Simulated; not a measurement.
# Lattice dynamics of W2CO2 monolayer, part 2 of 2

How does W2CO2 monolayer vibrate, and is this structure a minimum?

DFT PBE, scalar-relativistic, plane waves, PAW; PAW set soft_1.

So far. Step 4 (Relaxing to small forces for the phonons): The largest force component left is 4.7e-4 meV/Å, within the tolerances set.

**5. Modes at Γ**

The zone centre comes first: it holds the modes that light can see, as far as symmetry allows. No field response is asked, since the mesh shows no gap.

input.yaml reads:

```yaml
crystal:
  lattice:
    - [3.1120564748, 0.0, 0.0]
    - [-1.5560282374, 2.6951199652, 0.0]
    - [0.0, 0.0, 32.6]
  atoms:
    - { symbol: C, position: [0.0, 0.0, 0.3067484663] }
    - { symbol: W, position: [0.3333333333, 0.6666666667, 0.3406406811] }
    - { symbol: W, position: [0.6666666667, 0.3333333333, 0.2728562514] }
    - { symbol: O, position: [0.6666666667, 0.3333333333, 0.3754383219] }
    - { symbol: O, position: [0.3333333333, 0.6666666667, 0.2380586107] }
  periodic: [true, true, false]
kpoints:
  mp_grid: { grid: [18, 18, 1] }
hamiltonian:
  xc: pbe
  pseudopotentials: { kind: paw, paw: { folder: soft_1 } }
scf:
  occupations: { method: methfessel_paxton, width: 0.2 }
output:
  eigenvalues: true
phonons:
  method: dfpt
```

Command:

```console
$ dft run input.yaml --threads 4 --pin off --max-ram 16384MiB --backend cpu --events-out ev --progress --plain --runs-dir out
```

Numbers of over 12 decimals in the logs are rounded to 6 here.

Log:

```text
Warning: crystal.symmetry: narrowed to the stabiliser of the run's FFT grids — unitary ops 12 → 6. A phonons.method: dfpt run fills in the rows of the dynamical matrix that it does not solve by its symmetry operations, which is exact only for operations that map its FFT grids onto themselves: filled in by any other, the frequencies could depend on the order in which like atoms are typed, or, by more than the grids' own error, on where the crystal sits among the grids' points. Excluded: 6 operations. The run can therefore solve more perturbations, solve them on more k-points, or both, and cost more. [rest of the remark cut]
[...]
Crystal: 5 atoms, lattice volume = 273.428 Å³
Basis set: ecut = 420 eV, 5317 PW (Γ), exchange–correlation on 48×48×450 points (8 copies of the dense FFT grid, shifted against one another)
Bands: 27, of which v1, the nominal top of the filled ones, is band 22 counted from 1 (21 counted from 0)
Symmetry: 12 space group operations
k-points: 91 of 324 (irreducible under 2 space group operations, time reversal used)
[...]
SCF iter   1: F=—  HF=-22162.522468 eV  |F-HF|=—  |Δ(HF+E_count)|=         —  Δρ=7.99e-2  dr2=2.13e1  ethr=3.10e-3  ⟨swp⟩=13.0  Hψ=19055  notcnv=0
[...]
SCF iter  11: F=-22156.991902 eV  HF=-22156.991902 eV  |F-HF|=2.18e-11  |Δ(HF+E_count)|=  3.64e-10  S|Δr|=    0.00e0  Δρ=2.74e-8  dr2=1.57e-12  ethr=1.00e-12  ⟨swp⟩=14.1  Hψ=25872  notcnv=0
SCF 1 converged in 11 iterations: F = -22156.991902 eV  dr2 = 1.57e-12
[...]
DFPT response loops at Γ: preconditioner auto → none (partly filled bands, converged f_vac=0.778); β = 0.50; Broyden in place of MSR1
SCF converged after 11 iterations
[...]
Free energy (F): -22156.991902 eV
[...]
Internal energy: -22156.991851 eV  (E = F + TS)
E sigma→0 (E₀):  -22156.991889 eV
Entropy (-TS):   -0.000051 eV (-0.010 meV/atom)
Fermi energy:    -5.872750 eV
[...]
--- Band table (eV; the first three rows and the last of 91) ---
  k-point 0: bands = [... 18 lower, -8.6872, -8.6872, -8.4310, -8.4310, -6.6435, -5.1659, -5.1659, -4.4194, ... 1 higher]
  k-point 1: bands = [... 18 lower, -9.0969, -8.7067, -8.1255, -8.0166, -6.6116, -5.1181, -5.1170, -4.3551, ... 1 higher]
  k-point 2: bands = [... 18 lower, -9.5532, -8.6365, -8.0217, -7.5429, -6.4423, -5.0051, -4.9593, -4.1630, ... 1 higher]
  k-point 90: bands = [... 18 lower, -10.4360, -9.8254, -7.3510, -6.5936, -5.2275, -4.1435, -3.9760, -3.5793, ... 1 higher]
--- Phonons (Γ-DFPT): 10 representative perturbations + reference, on 91 of 324 k-points (Σ response iterations 56) ---
  ASR residual: 5.552e-5 → 0.000e0 eV/Å²; symmetrization residual: 8.958e-6 eV/Å²
  The last average, over the group as it would stand without the narrowing to the FFT grids, took up to 1.295e-6 eV/Å² of the zone centre's force constants
  ASR residual per site (eV/Å²): 3.99e-5 5.55e-5 5.48e-5 1.76e-5 1.95e-5
  Γ frequencies (cm⁻¹): 0.00 0.00 0.00 122.88 122.88 218.28 315.82 315.82 341.98 341.98 516.83 535.58 639.50 777.51 777.51
  non-analytic LO–TO correction: not included (Born effective charges unavailable; polar crystals: no LO–TO splitting at Γ)
```

It took 4.6 min on 4 threads of Arm Neoverse V1, shared host; peak memory 2.3 GiB.

In the SCF lines HF is the Harris–Foulkes energy and dr2 the Hartree energy of the density residual, in eV; the loop may stop once dr2 is under the threshold and the program's other checks hold. Hψ counts applications of the Hamiltonian.

Numbers from this step:

```
sum-rule residual before enforcement                    : 5.55e-5 eV/Å²
point group                                             : -3m
highest optical mode at the zone centre (no LO-TO term) : 777.5 cm⁻¹
lowest optical zone-centre mode                         : 122.9 cm⁻¹
```

Patterns of degenerate modes are one choice out of their space. Modes at Γ, with each element's share of the kinetic energy:

```csv
mode,frequency (cm⁻¹),symmetry,C %,W %,O %
1,0.0,acoustic,3,89,8
2,0.0,acoustic,3,89,8
3,0.0,acoustic,3,89,8
4,122.9,Eg,0,99,1
5,122.9,Eg,0,99,1
6,218.3,A1g,0,92,8
7,315.8,Eu,0,9,91
8,315.8,Eu,0,9,91
9,342.0,Eg,0,1,99
10,342.0,Eg,0,1,99
11,516.8,A2u,8,10,81
12,535.6,A1g,0,8,92
13,639.5,A2u,89,1,11
14,777.5,Eu,97,2,1
15,777.5,Eu,97,2,1
```

Displacements in mode 4 (122.9 cm⁻¹), the largest set to 1:
```
C1   0.00  0.00  0.00
W2   0.17  1.00  0.00
W3  -0.17 -1.00  0.00
O4   0.05  0.32  0.00
O5  -0.05 -0.32  0.00
```

Displacements in mode 14 (777.5 cm⁻¹), the largest set to 1:
```
C1   0.00  1.00  0.00
W2   0.00 -0.03  0.00
W3   0.00 -0.03  0.00
O4   0.00 -0.07  0.00
O5   0.00 -0.07  0.00
```

Before it was imposed, the acoustic sum rule was missed by 5.6e-5 eV/Å². Small misses are needed for a sound result but don't prove that mesh and cutoff are converged. The lowest optical mode is real, 123 cm⁻¹.

**6. Phonons on a q mesh**

Stability and thermal properties need the whole zone. Linear response on a 4×4×1 q mesh gives force constants as far as a supercell of that size would.

input.yaml: that of step 5 with these lines changed.

```diff
@@ -13,3 +13,3 @@
 kpoints:
-  mp_grid: { grid: [18, 18, 1] }
+  mp_grid: { grid: [20, 20, 1] }
 hamiltonian:
@@ -23 +23,10 @@
   method: dfpt
+  qmesh: [4, 4, 1]
+  temperatures: { t_max: 1000, t_step: 50 }
+  qpath:
+    path:
+      - [0.0, 0.0, 0.0]
+      - [0.5, 0.0, 0.0]
+      - [0.33333333, 0.33333333, 0.0]
+      - [0.0, 0.0, 0.0]
+    npoints: 10
```

Log:

```text
[...]
Crystal: 5 atoms, lattice volume = 273.428 Å³
Basis set: ecut = 420 eV, 5317 PW (Γ), exchange–correlation on 48×48×450 points (8 copies of the dense FFT grid, shifted against one another)
Bands: 27, of which v1, the nominal top of the filled ones, is band 22 counted from 1 (21 counted from 0)
Symmetry: 12 space group operations
k-points: 44 of 400 (irreducible under 6 space group operations, time reversal used)
[...]
SCF iter   1: F=—  HF=-22162.524193 eV  |F-HF|=—  |Δ(HF+E_count)|=         —  Δρ=7.99e-2  dr2=2.13e1  ethr=3.10e-3  ⟨swp⟩=12.7  Hψ=9093  notcnv=0
[...]
SCF iter  12: F=-22156.991738 eV  HF=-22156.991738 eV  |F-HF|=6.55e-11  |Δ(HF+E_count)|=  3.49e-10  S|Δr|=    0.00e0  Δρ=2.25e-8  dr2=8.87e-13  ethr=1.00e-12  ⟨swp⟩=15.8  Hψ=10835  notcnv=0
SCF 1 converged in 12 iterations: F = -22156.991738 eV  dr2 = 8.87e-13
[...]
phonons: the bands overlap, so this run is a metal and interpolates without the dipole-dipole term. If the crystal is really an insulator or semiconductor, its LO-TO splitting is missing
NSCF: frozen V_eff on 44 k-points
[...]
DFPT response loops at q = (0, 0, 0) (fractional): preconditioner auto → none (partly filled bands, converged f_vac=0.778); β = 0.50; Broyden in place of MSR1
[...]
SCF converged after 12 iterations
[...]
Free energy (F): -22156.991738 eV
[...]
Internal energy: -22156.990636 eV  (E = F + TS)
E sigma→0 (E₀):  -22156.991462 eV
Entropy (-TS):   -0.001102 eV (-0.220 meV/atom)
Fermi energy:    -5.874255 eV
[...]
--- Band table (eV; the first three rows and the last of 44) ---
  k-point 0: bands = [... 18 lower, -8.6882, -8.6882, -8.4338, -8.4338, -6.6458, -5.1688, -5.1688, -4.4216, ... 1 higher]
  k-point 1: bands = [... 18 lower, -9.0497, -8.7182, -8.1541, -8.0686, -6.6215, -5.1303, -5.1286, -4.3695, ... 1 higher]
  k-point 2: bands = [... 18 lower, -9.4705, -8.6400, -8.0249, -7.6349, -6.4922, -5.0321, -5.0041, -4.2141, ... 1 higher]
  k-point 43: bands = [... 18 lower, -10.5567, -10.2493, -6.7750, -6.3542, -6.3468, -4.0509, -3.9970, -3.3346, ... 1 higher]
--- Phonons (Γ-DFPT): 10 representative perturbations + reference (Σ response iterations 54) ---
  ASR residual: 3.399e-5 → 0.000e0 eV/Å²; symmetrization residual: 5.059e-6 eV/Å²
[...]
ASR residual per site (eV/Å²): 7.72e-6 1.09e-5 1.33e-5 3.40e-5 3.13e-5
[...]
--- Phonons (arbitrary-q DFPT): 4 irreducible q on the 4×4×1 mesh ---
  q = [0.0000, 0.0000, 0.0000] (star 1, of the zone-centre solve; hermiticity 3.15e-7, symmetrization 4.74e-13, taken by the last average 1.07e-7): -0.00 -0.00 0.00 129.29 129.29 218.63 315.61 315.61 348.66 348.66 517.05 534.32 637.04 777.78 777.78
  q = [0.0000, 0.2500, 0.0000] (star 6, 15 solved perturbations on 210 of 400 k-point pairs; hermiticity 3.05e-7, symmetrization 9.08e-11, taken by the last average 2.01e-7): -52.33 -48.88 67.58 105.40 116.61 186.25 317.45 329.58 353.83 387.78 485.84 504.69 645.89 778.84 782.13
[...]
q = [0.2500, 0.2500, 0.0000] (star 6, 10 solved perturbations in 3050 linear systems a pass and spin channel, the states on 400 of 400 k-point pairs; hermiticity 1.76e-7, symmetrization 6.34e-11, taken by the last average 3.23e-7): -127.78 -46.65 64.11 114.30 138.54 200.04 319.75 364.03 375.47 382.23 468.78 473.78 639.88 767.04 787.84
  sum rule: each row above includes the acoustic sum rule's correction from the zone centre's row sums; it moved no ω² by more than (0.76 cm⁻¹)²
  mesh force constants: q→R imaginary residual 5.79e-18; ASR residual 3.399e-5 → 0.000e0 eV/Å²; symmetrization residual 2.842e-14 eV/Å²
  interpolated dispersion: 31 rows × 15 modes
  density of states and harmonic sums: on the 24×24×1 q-mesh, interpolated from the force constants of a 4×4×1 supercell (no non-analytic term)
  largest difference from the sums on the solved wave vectors: F 1.05e-1 eV, S 1.34e-4 and C_V 2.93e-5 eV/K
  zero-point energy: 0.315590 eV/cell   skipped modes (ω ≤ 0): 107, of them read as no rigid motion or as one in doubt: 104 (1.719e0 modes/cell left out, lowest -127.78 cm⁻¹)   left out of the sums: 1.15e-1 of the cell's modes: C_V's classical limit lies that fraction below 3 k_B per atom; for a crystal, a wire or a layer, F and S can be off by more, and a phonons.interpolated_qmesh denser along its periods is the remedy for the sampling
```

The job ended after 39 min (4 threads; peak memory 5.5 GiB; 2.5 h of CPU time).

Numbers from this step:

```yaml
sum_rule_residual_before_enforcement: 3.40e-5 eV/Å²
lowest_frequency_on_the_path: -128.4 cm⁻¹
highest_frequency_on_the_path_or_at_a_solved_wavevector: 788.4 cm⁻¹
highest_optical_mode_at_the_zone_centre_no_lo_to_term: 777.8 cm⁻¹
lowest_optical_zone_centre_mode: 129.3 cm⁻¹
lowest_mode_on_the_q_mesh_acoustic_modes_at_gamma_apart: -127.8 cm⁻¹
```

Frequencies (cm⁻¹) solved at each irreducible wavevector; negative means imaginary. Frequencies by wavevector, by row:

```csv
q in reciprocal lattice units,star,mode 1,mode 2,mode 3,mode 4,mode 13,mode 14,mode 15
0 0 0,1,0,0,0,129.3,637,777.8,777.8
0 0.25 0,6,-52.3,-48.9,67.6,105.4,645.9,778.8,782.1
0 -0.5 0,3,-89.4,-84.8,90.5,119.4,647.8,763.1,770.8
0.25 0.25 0,6,-127.8,-46.6,64.1,114.3,639.9,767,787.8
```

Interpolated from a 4×4×1 q mesh. Phonon branches along the path, in cm⁻¹:

```csv
point,branch 1,branch 2,branch 3,branch 4,branch 12,branch 13,branch 14,branch 15
Γ,0,0,0,129,534,637,778,778
halfway,-52,-49,68,105,505,646,779,782
M,-89,-85,90,119,477,648,763,771
halfway,-105,-84,74,123,470,641,767,780
K,-75,-75,-70,136,466,634,779,779
halfway,-103,51,59,101,490,646,775,786
Γ,0,0,0,129,534,637,778,778
```

The phonon density of states has structure finer than the step of the table below, so its rows give means over 50 cm⁻¹, whole bins alone (the curve runs from -125 to 795 cm⁻¹). Peaks (cm⁻¹: height): 125.0: 0.0661, 325.0: 0.0447, 355.0: 0.0756, 385.0: 0.0585, 475.0: 0.0727, 645.0: 0.0813, 775.0: 0.0805.

Tetrahedra on a 24×24×1 mesh, mean over bins of 10 cm-1. Interpolated from a 4×4×1 q mesh. Table of phonon density of states by wavenumber; means over each step:

```csv
wavenumber (cm⁻¹),phonon density of states (1/cm⁻¹/cell)
-100,0.0169
-50,0.0141
0,0.00629
50,0.0143
100,0.0347
150,0.0128
200,0.0200
250,0
300,0.0125
350,0.0471
400,0.0204
450,0.0143
500,0.0252
550,5.7e-4
600,0
650,0.02
700,0
750,0.0170
```

The partial phonon density of states has structure finer than the step of the table below, so its rows give means over 25 cm⁻¹, whole bins alone (the curve runs from -138 to 822 cm⁻¹). Peaks (cm⁻¹: height): C 646.8: 0.0444, 779.6: 0.0752; O 356.8: 0.0613, 387.0: 0.0460, 471.6: 0.0532; W -78.1: 0.0194, 121.2: 0.0606, 193.7: 0.0364.

Phonopy on the run's constants, 21x21x1 mesh, Gaussian sigma 6.9 cm-1. Interpolated from a 4×4×1 q mesh. The partial phonon density of states by wavenumber; means over each step; values in 1/cm⁻¹/cell:

```csv
wavenumber (cm⁻¹),C,O,W
-125,4.2e-4,6.7e-4,0.00748
-100,7.7e-4,9.9e-4,0.0149
-75,9.0e-4,8.5e-4,0.0181
-50,5.7e-4,6.2e-4,0.0131
-25,3.2e-4,4.8e-4,0.00817
0,1.0e-4,2.4e-4,0.00286
25,2.9e-4,5.9e-4,0.00826
50,3.9e-4,6.9e-4,0.0123
75,3.7e-4,5.8e-4,0.0202
100,1.0e-4,6.1e-4,0.0292
125,1.4e-4,0.00105,0.0465
150,2.3e-5,1.0e-4,0.00681
175,1.2e-6,2.3e-4,0.00774
200,8.5e-6,0.00121,0.0285
225,0,1.2e-4,0.00217
250,0,0,1.8e-6
275,0,3.8e-6,0
300,2.3e-4,0.00655,3.9e-4
325,6.9e-4,0.0369,0.00166
350,2.9e-4,0.0501,0.00109
375,3.4e-4,0.0420,6.3e-4
400,2.4e-4,0.0186,2.3e-4
425,9.4e-7,6.4e-5,9.4e-7
450,2.8e-5,0.00554,4.6e-4
475,2.4e-4,0.0420,0.00352
500,2.3e-4,0.0194,0.00162
525,1.5e-4,0.00613,5.2e-4
550,3.0e-7,1.9e-4,1.6e-5
575,0,0,0
600,6.8e-6,4.0e-7,4.0e-7
625,0.00889,4.8e-4,3.1e-4
650,0.0274,0.00150,9.1e-4
675,4.6e-4,2.3e-5,1.6e-5
700,0,0,0
725,2.0e-7,0,0
750,0.00672,1.2e-4,1.6e-4
775,0.0582,0.00116,0.00158
800,0.0115,2.6e-4,3.3e-4
```

Symmetry leaves 4 wavevectors to solve. The lowest mode among them, the acoustic zeros apart, lies at q = (0.25, 0.25, 0) and is imaginary, 127.8i cm⁻¹, so the energy falls along it.

**7. Isotope substitution, element C, natural mass 12.011 amu**

An isotope changes the mass and not the force constants, so no new electronic calculation is needed; the shifts show which modes move this element.

The same force constants with the mass of C changed from 12.011 to 13.003 u (phonopy, no LO-TO term). Both lists are sorted by frequency; levels can cross, so a row need not hold one and the same mode. Modes under 3 cm⁻¹ are left out. Isotope shifts, by row, the first 40 of 57 rows:

```csv
q,rank,natural mass (cm⁻¹),changed mass (cm⁻¹)
0 0 0,4,129.3,129.3
0 0 0,5,129.3,129.3
0 0 0,6,218.6,218.6
0 0 0,7,315.6,315.6
0 0 0,8,315.6,315.6
0 0 0,9,348.7,348.7
0 0 0,10,348.7,348.7
0 0 0,11,517,515
0 0 0,12,534.3,534.3
0 0 0,13,637,615.4
0 0 0,14,777.8,748.5
0 0 0,15,777.8,748.5
0 0.25 0,1,-52.33,-52.25
0 0.25 0,2,-48.88,-48.82
0 0.25 0,3,67.58,67.5
0 0.25 0,4,105.4,105.4
0 0.25 0,5,116.6,116.6
0 0.25 0,6,186.2,186.2
0 0.25 0,7,317.4,316.9
0 0.25 0,8,329.6,329.5
0 0.25 0,9,353.8,353.8
0 0.25 0,10,387.8,387.7
0 0.25 0,11,485.8,485.5
0 0.25 0,12,504.7,504.6
0 0.25 0,13,645.9,623
0 0.25 0,14,778.8,749.7
0 0.25 0,15,782.1,753.3
0 -0.5 0,1,-89.43,-89.21
0 -0.5 0,2,-84.81,-84.67
0 -0.5 0,3,90.48,90.48
0 -0.5 0,4,119.4,119.4
0 -0.5 0,5,124.3,124.3
0 -0.5 0,6,203.6,203.6
0 -0.5 0,7,336.4,336.4
0 -0.5 0,8,345.2,345.1
0 -0.5 0,9,384.9,384.6
0 -0.5 0,10,390.4,390.4
0 -0.5 0,11,469.4,469.2
0 -0.5 0,12,477,477
0 -0.5 0,13,647.8,624.3
```

A mode of this element alone would shift by -3.89 %. The highest zone-centre frequency without the field goes from 777.8 to 748.5 cm⁻¹ (-3.8 %). The product of the frequency ratios over all optical modes at Γ is 0.891; the product rule, (m/m′)^(3k/2) (M′/M)^(3/2) with k = 1 such atoms and M the mass of the cell, gives 0.891.

**8. Another isotope, element O, natural mass 15.999 amu**

The same for O, from 16.00 to 18.00 u.

The same force constants with the mass of O changed from 15.999 to 17.999 u (phonopy, no LO-TO term). Both lists are sorted by frequency; levels can cross, so a row need not hold one and the same mode. Modes under 3 cm⁻¹ are left out. Isotope shifts, by row, the first 40 of 57 rows:

```csv
q,rank,natural mass (cm⁻¹),changed mass (cm⁻¹)
0 0 0,4,129.3,129.2
0 0 0,5,129.3,129.2
0 0 0,6,218.6,217.6
0 0 0,7,315.6,299.2
0 0 0,8,315.6,299.2
0 0 0,9,348.7,329
0 0 0,10,348.7,329
0 0 0,11,517,492.3
0 0 0,12,534.3,506.2
0 0 0,13,637,633.9
0 0 0,14,777.8,777.3
0 0 0,15,777.8,777.3
0 0.25 0,1,-52.33,-52.07
0 0.25 0,2,-48.88,-48.72
0 0.25 0,3,67.58,67.33
0 0.25 0,4,105.4,105.3
0 0.25 0,5,116.6,116.2
0 0.25 0,6,186.2,185.9
0 0.25 0,7,317.4,301.2
0 0.25 0,8,329.6,311.9
0 0.25 0,9,353.8,333.9
0 0.25 0,10,387.8,366.4
0 0.25 0,11,485.8,461.1
0 0.25 0,12,504.7,477.6
0 0.25 0,13,645.9,643.6
0 0.25 0,14,778.8,778.3
0 0.25 0,15,782.1,781
0 -0.5 0,1,-89.43,-89.1
0 -0.5 0,2,-84.81,-84.74
0 -0.5 0,3,90.48,90.47
0 -0.5 0,4,119.4,119.4
0 -0.5 0,5,124.3,124.3
0 -0.5 0,6,203.6,202.4
0 -0.5 0,7,336.4,317.2
0 -0.5 0,8,345.2,325.8
0 -0.5 0,9,384.9,363.3
0 -0.5 0,10,390.4,368.2
0 -0.5 0,11,469.4,444.7
0 -0.5 0,12,477,452.1
0 -0.5 0,13,647.8,647
```

A mode of this element alone would shift by -5.72 %. The highest zone-centre frequency without the field goes from 777.8 to 777.3 cm⁻¹ (-0.1 %). The product of the frequency ratios over all optical modes at Γ is 0.713; the product rule, (m/m′)^(3k/2) (M′/M)^(3/2) with k = 2 such atoms and M the mass of the cell, gives 0.713.

**9. Isotope substitution, element W, natural mass 183.84 amu**

The same for W, from 183.84 to 185.95 u.

A mode of this element alone would shift by -0.57 %. The highest zone-centre frequency without the field goes from 777.8 to 777.7 cm⁻¹ (-0.0 %). The product of the frequency ratios over all optical modes at Γ is 0.981; the product rule, (m/m′)^(3k/2) (M′/M)^(3/2) with k = 2 such atoms and M the mass of the cell, gives 0.981.

**10. What came out**

```
space group after relaxation (within 0.01 Å)            : P-3m1
area per atom                                           : 1.68 Å²
electronic character                                    : no gap on this mesh
highest optical mode at the zone centre (no LO-TO term) : 778 cm⁻¹
lowest optical zone-centre mode                         : 123 cm⁻¹
lowest mode on the q mesh (acoustic modes at Γ apart)   : -128 cm⁻¹
highest frequency on the path or at a solved wavevector : 788 cm⁻¹
imaginary modes on the 4×4×1 q mesh                     : yes
```

**Reading.** Modes are clearly imaginary (beyond 10i cm⁻¹) at 3 of the 4 irreducible wavevectors, most at q = (0.25, 0.25, 0) (127.8i cm⁻¹), so this structure is not a minimum of the energy. The optical modes at Γ span 123 to 778 cm⁻¹. The highest mode in this list at Γ, 777.5 cm⁻¹, is mostly motion of C (97 % of the kinetic energy). With no gap, or one that is small against the smearing, the frequencies hang on the k mesh and the smearing, most of all near Kohn anomalies. In a sheet or slab the interpolated bending branch near Γ is rough, since the rotational sum rule isn't imposed. Spin-orbit coupling is left out, which can matter for the heavy elements here. The starting cell was built on a prototype and not taken from a measurement. These are harmonic frequencies at zero temperature: anharmonic shifts, linewidths and thermal expansion are left out.

[Logs are printed without paths, hosts, clocks, repeated set-up lines and the standing remarks that a program may print on its own settings, such as how far it seeks lower states.]

[Hosts, paths, dates, database ids (printed as entryN), source tags and the programs' standing remarks are cut or masked in the printed files.]
